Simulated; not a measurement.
# I(V) of Cr(100) / 5 layers LiH / Pt(100), part 2 of 2

Wanted: I(V), the biased transmission and the potential profile of Cr(100) / 5 layers LiH / Pt(100).

unnamed code; plane-wave DFT, PBE+D3(BJ), PAW files; relaxation of a short slab with its lowest layers held; PAW set soft_1 (the session's first sound run).

So far. Step 2 (Relaxing the junction's middle): One spacing between layers goes from 1.94 Å at the start to 1.57 Å. The largest force component on a free atom ends at 0.024 eV/Å, under the tolerance of 0.03, after 9 steps.

### Step 3. The bias sweep

Bulk layers are now laid under and over the relaxed middle, so that the leads repeat exactly. The density is solved on a 7×7 mesh with one point along the slab's normal, since vacuum closes the cell; the transmission takes a finer 20×20 mesh, because tunnelling weighs small parts of the zone. The current is taken at 300 K, and the energy step of 0.036 eV resolves that Fermi function; the density is filled with the wider smearing of 0.1 eV, which the coarser mesh needs. The outer part of each lead acts as a reservoir. Both signs of the bias are run because the two electrodes differ.

This step: plane-wave DFT, PBE, PAW files; density and current solved under bias between two reservoirs (Landauer), middle relaxed in a short slab, bulk layers laid on; PAW set soft_1.

System of this step: Cr(100) / 5 layers LiH / Pt(100). The cell holds 39 atoms: 16 Cr, 5 H, 5 Li and 13 Pt. Its edges and angles: a = 2.884 Å, b = 2.884 Å, c = 68.368 Å, α = 90.0°, β = 90.0°, γ = 90.0°. It derives from LiH and Cr and Pt. Regions: left lead, 16 atoms (16 Cr); barrier, 10 atoms (5 H and 5 Li); right lead, 13 atoms (13 Pt). Vacuum lies along c.

The input, input.yaml:

```yaml
crystal:
  lattice:
    - [2.8839, 0.0, 0.0]
    - [0.0, 2.8839, 0.0]
    - [0.0, 0.0, 68.3680553511]
  atoms:
    - { symbol: Cr, position: [0.5, 0.5, 0.1023869988] }
    - { symbol: Cr, position: [0.0, 0.0, 0.1234779892] }
    - { symbol: Cr, position: [0.5, 0.5, 0.1445689796] }
    - { symbol: Cr, position: [0.0, 0.0, 0.16565997] }
    - { symbol: Cr, position: [0.5, 0.5, 0.1867509604] }
    - { symbol: Cr, position: [0.0, 0.0, 0.2078419509] }
    - { symbol: Cr, position: [0.5, 0.5, 0.2289329413] }
    - { symbol: Cr, position: [0.0, 0.0, 0.2500239317] }
    - { symbol: Cr, position: [0.5, 0.5, 0.2711149221] }
    - { symbol: Cr, position: [0.0, 0.0, 0.2922059125] }
    - { symbol: Cr, position: [0.5, 0.5, 0.3132969029] }
    - { symbol: Cr, position: [0.0, 0.0, 0.3343878933] }
    - { symbol: Cr, position: [0.5, 0.5, 0.3554788837] }
    - { symbol: Cr, position: [0.0, 0.0, 0.3765698742] }
    - { symbol: Cr, position: [0.5, 0.5, 0.398188576] }
    - { symbol: Cr, position: [0.0, 0.0, 0.4158609111] }
    - { symbol: H, position: [0.0, 0.0, 0.441824696] }
    - { symbol: Li, position: [0.5, 0.5, 0.441516714] }
    - { symbol: H, position: [0.5, 0.5, 0.469377443] }
    - { symbol: Li, position: [0.0, 0.0, 0.4692428107] }
    - { symbol: H, position: [0.0, 0.0, 0.4972437421] }
    - { symbol: Li, position: [0.5, 0.5, 0.4971372837] }
    - { symbol: H, position: [0.5, 0.5, 0.525635617] }
    - { symbol: Li, position: [0.0, 0.0, 0.524816237] }
    - { symbol: H, position: [0.0, 0.0, 0.5530162773] }
    - { symbol: Li, position: [0.5, 0.5, 0.5542185469] }
    - { symbol: Pt, position: [0.0, 0.0, 0.5772517512] }
    - { symbol: Pt, position: [0.5, 0.5, 0.6058868252] }
    - { symbol: Pt, position: [0.0, 0.0, 0.6324073867] }
    - { symbol: Pt, position: [0.5, 0.5, 0.6589279481] }
    - { symbol: Pt, position: [0.0, 0.0, 0.6854485096] }
    - { symbol: Pt, position: [0.5, 0.5, 0.711969071] }
    - { symbol: Pt, position: [0.0, 0.0, 0.7384896325] }
    - { symbol: Pt, position: [0.5, 0.5, 0.7650101939] }
    - { symbol: Pt, position: [0.0, 0.0, 0.7915307554] }
    - { symbol: Pt, position: [0.5, 0.5, 0.8180513169] }
    - { symbol: Pt, position: [0.0, 0.0, 0.8445718783] }
    - { symbol: Pt, position: [0.5, 0.5, 0.8710924398] }
    - { symbol: Pt, position: [0.0, 0.0, 0.8976130012] }
kpoints:
  mp_grid: { grid: [7, 7, 1] }
hamiltonian:
  xc: pbe
  pseudopotentials: { kind: paw, paw: { folder: soft_1 } }
scf:
  occupations: { method: fermi_dirac, width: 0.1 }
  max_iter: 80
output:
  current_voltage:
    leads: [[5, 7], [33, 35]]
    bias: [0.5, -0.5, 1.0, -1.0]
    kmesh: [20, 20]
    de: 0.036
    electrode_ends: [15, 26]
  write_potential: true
  write_density: true
  volumetric_format: npy
  elf: true
```

The run is started by

```bash
$ dft run input.yaml --threads 4 --pin off --max-ram 15360MiB --backend cpu --events-out ev --progress --plain --runs-dir out
```

Numbers of over 12 decimals in the logs are rounded to 6 here.

The program printed:

```text
[...]
Crystal: 39 atoms, lattice volume = 568.609 Å³
Basis set: ecut = 420 eV, 11073 PW (Γ)
Bands: 287, of which v1, the nominal top of the filled ones, is band 239 counted from 1 (238 counted from 0)
Symmetry: 8 space group operations
[...]
k-points: 10 of 49
[...]
SCF iter   1: F=—  HF=-218021.235149 eV  |F-HF|=—  |Δ(HF+E_count)|=         —  Δρ=1.67e-1  dr2=2.31e4  ethr=3.10e-3  ⟨swp⟩=7.3  Hψ=11061  notcnv=0
[...]
SCF iter  16: F=-217967.866764 eV  HF=-217967.866764 eV  |F-HF|=8.37e-8  |Δ(HF+E_count)|=   1.77e-8  Δρ=2.52e-6  dr2=9.55e-8  ethr=2.09e-11  ⟨swp⟩=6.1  Hψ=8714  notcnv=0
SCF 1 converged in 16 iterations: F = -217967.866764 eV  dr2 = 9.55e-8
[...]
bias +0 V, iteration  1: dr2 8.85e-1 eV, mean Fermi level 13.8949 eV
bias +0 V, iteration  2: dr2 2.95e-2 eV, mean Fermi level 13.8963 eV
bias +0 V, iteration  3: dr2 1.72e-3 eV, mean Fermi level 13.8954 eV
bias +0 V, iteration  4: dr2 4.16e-4 eV, mean Fermi level 13.8966 eV
bias +0 V, iteration  5: dr2 2.61e-4 eV, mean Fermi level 13.8967 eV
bias +0 V, iteration  6: dr2 9.97e-5 eV, mean Fermi level 13.8968 eV
bias +0 V, iteration  7: dr2 7.69e-6 eV, mean Fermi level 13.8969 eV
bias +0 V, iteration  8: dr2 1.63e-6 eV, mean Fermi level 13.8970 eV
bias +0 V, iteration  9: dr2 3.24e-7 eV, mean Fermi level 13.8970 eV
bias +0 V, iteration 10: dr2 6.88e-8 eV, mean Fermi level 13.8970 eV
bias +0.5 V, iteration  1: dr2 2.09e3 eV, mean Fermi level 13.9163 eV
bias +0.5 V, iteration  2: dr2 3.49e2 eV, mean Fermi level 13.9045 eV
bias +0.5 V, iteration  3: dr2 3.25e1 eV, mean Fermi level 13.8914 eV
bias +0.5 V, iteration  4: dr2 1.53e0 eV, mean Fermi level 13.8951 eV
bias +0.5 V, iteration  5: dr2 2.09e-1 eV, mean Fermi level 13.8953 eV
bias +0.5 V, iteration  6: dr2 1.13e-2 eV, mean Fermi level 13.8965 eV
bias +0.5 V, iteration  7: dr2 3.90e-3 eV, mean Fermi level 13.8968 eV
bias +0.5 V, iteration  8: dr2 1.09e-3 eV, mean Fermi level 13.8968 eV
bias +0.5 V, iteration  9: dr2 2.25e-4 eV, mean Fermi level 13.8969 eV
bias +0.5 V, iteration 10: dr2 7.54e-5 eV, mean Fermi level 13.8970 eV
bias +0.5 V, iteration 11: dr2 3.71e-6 eV, mean Fermi level 13.8970 eV
bias +0.5 V, iteration 12: dr2 7.17e-7 eV, mean Fermi level 13.8970 eV
bias +0.5 V, iteration 13: dr2 2.63e-7 eV, mean Fermi level 13.8970 eV
bias +0.5 V, iteration 14: dr2 5.81e-8 eV, mean Fermi level 13.8970 eV
bias -0.5 V, iteration  1: dr2 6.46e-3 eV, mean Fermi level 13.8968 eV
bias -0.5 V, iteration  2: dr2 8.21e-3 eV, mean Fermi level 13.8960 eV
bias -0.5 V, iteration  3: dr2 6.17e-3 eV, mean Fermi level 13.8956 eV
bias -0.5 V, iteration  4: dr2 2.33e-3 eV, mean Fermi level 13.8953 eV
bias -0.5 V, iteration  5: dr2 7.40e-4 eV, mean Fermi level 13.8951 eV
bias -0.5 V, iteration  6: dr2 2.76e-4 eV, mean Fermi level 13.8950 eV
bias -0.5 V, iteration  7: dr2 2.73e-5 eV, mean Fermi level 13.8950 eV
bias -0.5 V, iteration  8: dr2 5.85e-5 eV, mean Fermi level 13.8950 eV
bias -0.5 V, iteration  9: dr2 3.76e-5 eV, mean Fermi level 13.8951 eV
bias -0.5 V, iteration 10: dr2 5.66e-6 eV, mean Fermi level 13.8950 eV
bias -0.5 V, iteration 11: dr2 8.62e-7 eV, mean Fermi level 13.8950 eV
bias -0.5 V, iteration 12: dr2 1.95e-8 eV, mean Fermi level 13.8950 eV
bias +1 V, iteration  1: dr2 1.41e-1 eV, mean Fermi level 13.8995 eV
bias +1 V, iteration  2: dr2 2.40e-2 eV, mean Fermi level 13.8925 eV
bias +1 V, iteration  3: dr2 4.43e-3 eV, mean Fermi level 13.8932 eV
bias +1 V, iteration  4: dr2 7.10e-4 eV, mean Fermi level 13.8930 eV
[...]
bias -1 V, iteration  1: dr2 3.92e-2 eV, mean Fermi level 13.9000 eV
bias -1 V, iteration  2: dr2 3.43e-2 eV, mean Fermi level 13.8943 eV
bias -1 V, iteration  3: dr2 2.44e-2 eV, mean Fermi level 13.8921 eV
bias -1 V, iteration  4: dr2 8.18e-3 eV, mean Fermi level 13.8916 eV
bias -1 V, iteration  5: dr2 2.77e-3 eV, mean Fermi level 13.8913 eV
bias -1 V, iteration  6: dr2 1.04e-3 eV, mean Fermi level 13.8914 eV
bias -1 V, iteration  7: dr2 3.50e-4 eV, mean Fermi level 13.8914 eV
bias -1 V, iteration  8: dr2 8.56e-5 eV, mean Fermi level 13.8915 eV
bias -1 V, iteration  9: dr2 1.63e-5 eV, mean Fermi level 13.8915 eV
bias -1 V, iteration 10: dr2 1.49e-6 eV, mean Fermi level 13.8915 eV
bias -1 V, iteration 11: dr2 2.41e-7 eV, mean Fermi level 13.8915 eV
bias -1 V, iteration 12: dr2 5.44e-8 eV, mean Fermi level 13.8915 eV
transmission: 317 of 3168 steps passed
transmission: 635 of 3168 steps passed
[...]
transmission: 3234 of 3234 steps passed
[...]
SCF converged after 16 iterations
Free energy (F): -217967.866764 eV
[...]
Internal energy: -217966.705560 eV  (E = F + TS)
E sigma→0 (E₀):  -217967.286162 eV
Entropy (-TS):   -1.161203 eV (-29.774 meV/atom)
Fermi energy:    13.892840 eV
[...]
--- Band table (eV; the first three rows and the last of 10) ---
  k-point 0: bands = [... 235 lower, 13.5724, 13.6009, 13.6009, 13.6221, 13.6632, 13.6632, 13.7091, 13.7415, ... 44 higher]
  k-point 1: bands = [... 235 lower, 13.4933, 13.5771, 13.5804, 13.6967, 13.7659, 13.7875, 13.8337, 13.9066, ... 44 higher]
  k-point 2: bands = [... 235 lower, 13.5479, 13.5673, 13.6830, 13.7439, 13.8254, 13.8478, 13.9397, 14.0202, ... 44 higher]
  k-point 9: bands = [... 235 lower, 14.2107, 14.2429, 14.4919, 14.5810, 14.6561, 14.8029, 14.8042, 14.8508, ... 44 higher]
--- Current–voltage curve ---
  leads      : [5, 7] from 7.00 to 25.75 and [33, 35] from 41.42 to 61.37 Å, reservoirs outside 18.93 and 48.68
  electrodes : end at 28.43 and 39.47 Å
  density    : 331 bands, filled at a thermal energy of 1.000e-1 eV; current at 300 K
  bias (V)   current (A)   every other point   every other energy   edges, levels   drop (V)   electrons moved   misfit (meV)   iterations
        +0      0.0000e0            0.0000e0             0.0000e0        0.0000e0     +0.000            0.00e0           42.4   10
      +0.5     5.6301e-8           5.0077e-8            5.6266e-8      2.6902e-10     +0.499           3.56e-3           42.9   14
      -0.5    -6.6711e-8          -6.7451e-8           -6.6964e-8       6.4911e-9     -0.497          -3.22e-3           43.3   12
        +1     1.1675e-7           1.0571e-7            1.1740e-7      9.7715e-10     +0.999           8.18e-3           43.1   10
        -1    -2.2407e-7          -2.5944e-7           -2.2421e-7       9.7353e-9     -0.994          -6.08e-3           44.1   12
  At 0 V the conductance is 1.2752e-7 S, 1.5333e12 S/m².
```

Run time: 50 min. Hardware: 4 threads of Arm Neoverse V1, shared host; peak memory 4.9 GiB; 2.6 h of CPU time.

Reading the cycles: dr2 is the Hartree energy of the density residual (eV), the measure of convergence; HF is the Harris–Foulkes estimate of the energy, which meets the free energy F at convergence.

Numbers from this step:

```yaml
free_energy: -217967.8668 eV
energy_at_zero_smearing: -217967.2862 eV
fermi_energy: 13.89 eV
conductance_at_0_v: 1.53e12 S/m²
conductance_at_0_v_per_cell: 0.001646 G₀
current_at_0p5_v: 5.63e-8 A
voltage_drop_at_0p5_v: 0.4993 V
current_at_minus_0p5_v: -6.67e-8 A
voltage_drop_at_minus_0p5_v: -0.4973 V
current_at_1_v: 1.17e-7 A
voltage_drop_at_1_v: 0.9986 V
current_at_minus_1_v: -2.24e-7 A
voltage_drop_at_minus_1_v: -0.9944 V
cell_area: 8.317 Å²
i_v_at_the_lowest_positive_bias_per_cell: 0.001453 G₀
```

Cell area 8.317 Å². The current through one cell, I by bias:

```csv
bias (V),"current through one cell, I (nA)"
-1.000,-224
-0.500,-66.7
0.000,0
0.500,56.3
1.000,117
```

Curves for up to five of the biases; the window between the two Fermi levels is ±V/2. Table of transmission per spin, zone mean by energy, zero at the mean Fermi level; read off at these points:

```csv
energy (eV),0 V,0.5 V,-0.5 V,1 V,-1 V
-0.792,-,-,-,0.00155,3.8e-5
-0.720,-,-,-,0.00158,1.4e-4
-0.648,-,-,-,0.00209,5.8e-4
-0.540,-,2.9e-4,9.5e-5,0.00193,0.00125
-0.468,-,2.3e-4,5.9e-4,0.00506,0.00108
-0.396,-,1.7e-4,8.8e-4,0.00180,0.00114
-0.324,-,1.0e-4,0.00853,6.3e-4,0.00111
-0.252,1.8e-4,8.1e-5,0.00106,3.3e-4,0.00116
-0.144,0.00127,7.0e-5,0.00113,2.3e-4,0.00160
-0.072,0.00879,1.1e-4,0.00114,1.5e-4,0.00188
0.000,0.00133,2.3e-4,0.00149,1.8e-4,0.00206
0.072,0.00144,8.9e-4,0.00182,1.8e-4,0.00263
0.144,0.00209,0.00363,0.00223,2.2e-4,0.00336
0.252,0.00227,0.00211,0.00288,6.4e-4,0.00440
0.324,-,0.00273,0.00389,0.00226,0.00512
0.396,-,0.00418,0.00512,0.00349,0.00558
0.468,-,0.00548,0.00647,0.00256,0.00728
0.540,-,0.00978,0.00852,0.00261,0.00652
0.648,-,-,-,0.00653,0.0120
0.720,-,-,-,0.00826,0.0165
0.792,-,-,-,0.0166,0.0270
```

The open channels of the leads at 0 V, zone mean by energy, zero at the Fermi level:

```csv
energy (eV),channels left,channels right
-0.288,1.22,2.56
-0.252,1.24,2.55
-0.216,1.25,2.48
-0.180,1.24,2.5
-0.144,1.25,2.41
-0.108,1.29,2.37
-0.072,1.30,2.29
-0.036,1.31,2.19
0.000,1.34,2.08
0.036,1.34,1.84
0.072,1.34,1.77
0.108,1.34,1.81
0.144,1.49,1.73
0.180,1.45,1.69
0.216,1.49,1.67
0.252,1.56,1.66
0.288,1.57,1.49
```

The Hartree potential energy less that at 0 V, planar mean by z:

```csv
z (Å),0.5 V (eV),-0.5 V (eV),1 V (eV),-1 V (eV)
0,0.0127,-0.0134,0.0201,-0.0295
5,0.240,-0.242,0.476,-0.486
10,0.250,-0.252,0.496,-0.506
15,0.250,-0.251,0.496,-0.503
20,0.250,-0.250,0.496,-0.502
25,0.250,-0.251,0.496,-0.504
30,0.229,-0.226,0.461,-0.449
35,-0.0693,0.0845,-0.0942,0.185
40,-0.253,0.250,-0.510,0.499
45,-0.250,0.248,-0.504,0.494
50,-0.250,0.247,-0.503,0.492
55,-0.250,0.248,-0.504,0.494
60,-0.250,0.248,-0.503,0.494
65,-0.148,0.148,-0.302,0.294
```

ELF in the ca plane at fractional y = 0.000, with atoms of Cr and H and Li and Pt within 0.2 Å of it. It is the smooth field of the valence electrons, not physical close to the nuclei.

Ten even steps from '0' (0.0) to '9' (1.0), each cell a mean:
```
32147731321577313137751599940672189998128503
43223322431233224223321489830000069996000002
44321123443211234421111244310000025652000000
44443344444433344444333221000000001110000000
44432234444322344432222222100000012321000000
44211113442111134322211367620000048884000001
33136531331465224225641599940240189998114203
22158841221688413148861699940794199998149703
```
Columns run along c (16.0 Å, from fractional 0.31 to 0.55 of the cell), rows up along a (2.9 Å). Atoms in or near the plane, at fractional coordinates: Cr at (0.33, 0.00), Cr at (0.38, 0.00), Cr at (0.42, 0.00), H at (0.44, 0.00), Li at (0.47, 0.00), H at (0.50, 0.00), Li at (0.52, 0.00).

Valence density in the ca plane at fractional y = 0.000, with atoms of Cr and H and Li and Pt within 0.2 Å of it. It is the smooth field of the valence electrons, not physical close to the nuclei.

Ten steps, logarithmic in the rise over the least value, from '0' (0 e/Å³) to '9' (20 e/Å³), each cell a mean:
```
68973112689631248974233210464012331036620133
35542112355321125642111100020001110001100012
12221111122111122211000000000000000000000000
11111111111111111110000000000000000000000000
11111111111111111111000000000000000000000000
23421111234211123431111000000000110000000001
57752112577521237863122100353001221014410122
69973112799731258985234211685112431047730134
```
Columns run along c (16.0 Å, from fractional 0.32 to 0.56 of the cell), rows up along a (2.9 Å). Atoms in or near the plane, at fractional coordinates: Cr at (0.33, 0.00), Cr at (0.38, 0.00), Cr at (0.42, 0.00), H at (0.44, 0.00), Li at (0.47, 0.00), H at (0.50, 0.00), Li at (0.52, 0.00), H at (0.55, 0.00).

Electrostatic potential energy in the ca plane at fractional y = 0.000, with atoms of Cr and H and Li and Pt within 0.2 Å of it. With pseudopotentials it is smooth inside the atoms' cores, unlike the true potential.

Values in eV, 5 rows by 16 columns, each cell a mean:
```
 11 -10  10   4  10 -10  11   3 -33 -31  15  10 -44 -17  16  -8
 15  12  14  15  14  12  15  15   4   5  15  14   0   9  15  11
 15  14  15  15  15  14  15  15  14  14  15  15  13  15  14  15
 14   7  13  14  13   7  14  14  -8  -7  15  14 -16   1  15   6
  9 -18   8  -5   8 -18  10  -6 -39 -37  14   9 -49 -22  16 -13
```
Columns run along c (16.0 Å, from fractional 0.45 to 0.68 of the cell; values clipped at the 3rd and 97th percentile), rows up along a (2.9 Å). Atoms in or near the plane, at fractional coordinates: Li at (0.47, 0.00), H at (0.50, 0.00), Li at (0.52, 0.00), H at (0.55, 0.00), Pt at (0.58, 0.00), Pt at (0.63, 0.00).

The biased cycles converged, and the potential of a lead differs from one period to the next by at most 44 meV, within some hundredths of an eV as wanted.

By hand: at 1 V the transmission averages 0.00158 per spin between −V/2 and V/2, so I ≈ G0 T V = 7.748×10⁻⁵ S × 0.00158 × 1 V = 1.2e-7 A, against 1.2e-7 A from the program's sum.

### Step 4. Slope of the curve

This step: plane-wave DFT, PBE, PAW files; density and current solved under bias between two reservoirs (Landauer), differences of the sweep; PAW set soft_1.

Table of dI/dV by differences by bias:

```csv
bias (V),dI/dV by differences (G0 a cell)
-0.750,0.00406
-0.250,0.00172
0.250,0.00145
0.750,0.00156
```

Rectification, by row:

```csv
|V| (V),I(+V) / |I(-V)|
0.5,0.844
1,0.5211
```

### Step 5. Results

```yaml
conductance_at_0_v: 1.5e12 S/m²
current_density_at_minus_1_v: -2.69e12 A/m²
current_density_at_minus_0p5_v: -8.02e11 A/m²
current_density_at_0p5_v: 6.77e11 A/m²
current_density_at_1_v: 1.40e12 A/m²
voltage_drop_at_1_v: 0.999 V
```

The junction passes 1.4e12 A/m² at 1 V and has a conductance of 1.5e12 S/m² at 0 V. With 0.0016 G0 per surface cell the junction is in the tunnelling regime. 99.9 % of the bias falls between the cuts in the two leads at 1 V, the rest at the reservoirs. From 0.5 to 1 V in size, I/V changes by a factor of 1.0 on the positive branch (near linear) and 1.7 on the negative one (superlinear). At ±1 V the current is 1.9 times larger when the upper lead has the higher Fermi level, and the half mesh gives the same sense (2.5). On every other k-point the current differs by up to 16 % (at -1 V), so the mesh isn't converged. A semilocal functional makes the barrier's gap too small, which is expected to leave the current too high. Spin-orbit coupling is left out, which matters for Pt. The runs have no spin polarisation, although Cr can order magnetically, which would change the channels. The LiH is strained by -0.11 % in plane. Pt(100) is stretched by 4.0 % in plane to fit Cr(100), at its own atomic volume.

[Logs are printed without paths, hosts, clocks, repeated set-up lines and the standing remarks that a program may print on its own settings, such as how far it seeks lower states.]

[Hosts, paths, dates, database ids (printed as entryN), source tags and the programs' standing remarks are cut or masked in the printed files.]
